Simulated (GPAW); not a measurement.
## VGe2As4 monolayer: dipole along the normal against field, fitted and tested on a withheld row

System: VGe2As4 monolayer, 4 As, 2 Ge and 1 V in the cell. Cell as run: a = 3.718, b = 3.718, c = 28.096 Å, angles 90.0, 90.0, 120.0°, 7 atoms. From the study “Screening of a field by VGe2As4 monolayer”.

Method: GPAW, PAW setups; layer in a repeated cell with vacuum, relaxation of atoms and in-plane cell; induced dipole against applied field (GPAW 26.7.0). Settings shared by all rows: cutoff 400 eV. One magnetic start was tried; another order may lie lower. The layer's cell and atoms come from the relaxation; spin-orbit coupling and temperature are left out.

Computed values, one withheld:

```csv
field (V/Å),dipole along the normal (e·Å)
-0.2,-0.1631
-0.1,-0.0815
-0.05,-0.0407
0,0.0015
0.05,?
0.1,0.0815
0.2,0.1631
0.3,0.2447
```

**Question.** What dipole along the normal should the row at field = 0.05 V/Å hold? Fit a suitable law to the other rows.

**Law.** In a weak field the induced dipole is proportional to the field, so the points should lie on a straight line whose intercept is the permanent dipole. In symbols, p = c0 + c1 F, with dipole along the normal in e·Å.

**Fit.** Least squares on 7 rows: the means are 0.0357143 for F and 0.0293571 for the value; the sums about the means are Sxx = 0.183571 and Sxy = 0.149646. So c1 = Sxy/Sxx = 0.815191 and c0 = 0.0293571 − c1 × 0.0357143 = 2.4319e-4.

```csv
field (V/Å),computed,fit,computed − fit
-0.2,-0.1631,-0.16280,-0.00030
-0.1,-0.0815,-0.08128,-0.00022
-0.05,-0.0407,-0.04052,-0.00018
0,0.0015,0.00024,0.00126
0.1,0.0815,0.08176,-0.00026
0.2,0.1631,0.16328,-0.00018
0.3,0.2447,0.24480,-0.00010
```

The slope, 0.815 e Å²/V, is the response of the cell; times 14.40 eV Å it is a polarisability volume α of 11.7 Å³. Over the cell's area of 11.97 Å², 4πα/A = 12.3 Å, which in a slab model is d (1 − 1/ε).

**Prediction.** At field = 0.05 V/Å the law predicts 0.04100 e·Å. The computed value is 0.0407 e·Å, 0.00030 below the prediction. The row lies between fitted rows, so this is an interpolation. The miss is smaller than the rms residual of the fit, 0.00052.

Measured cost of this study's runs, whether or not they are used above (GPAW, whole script, PBE, spin-polarised, VGe2As4, 7 atoms, k-mesh 9×9, cutoff 400 eV): 8 runs, 3.4 to 16 min each, on 1 thread of Arm Neoverse V1, shared host.

[Logs are printed without paths, hosts, clocks, repeated set-up lines and the standing remarks that a program may print on its own settings, such as how far it seeks lower states.]

[Hosts, paths, dates, database ids (printed as entryN), source tags and the programs' standing remarks are cut or masked in the printed files.]
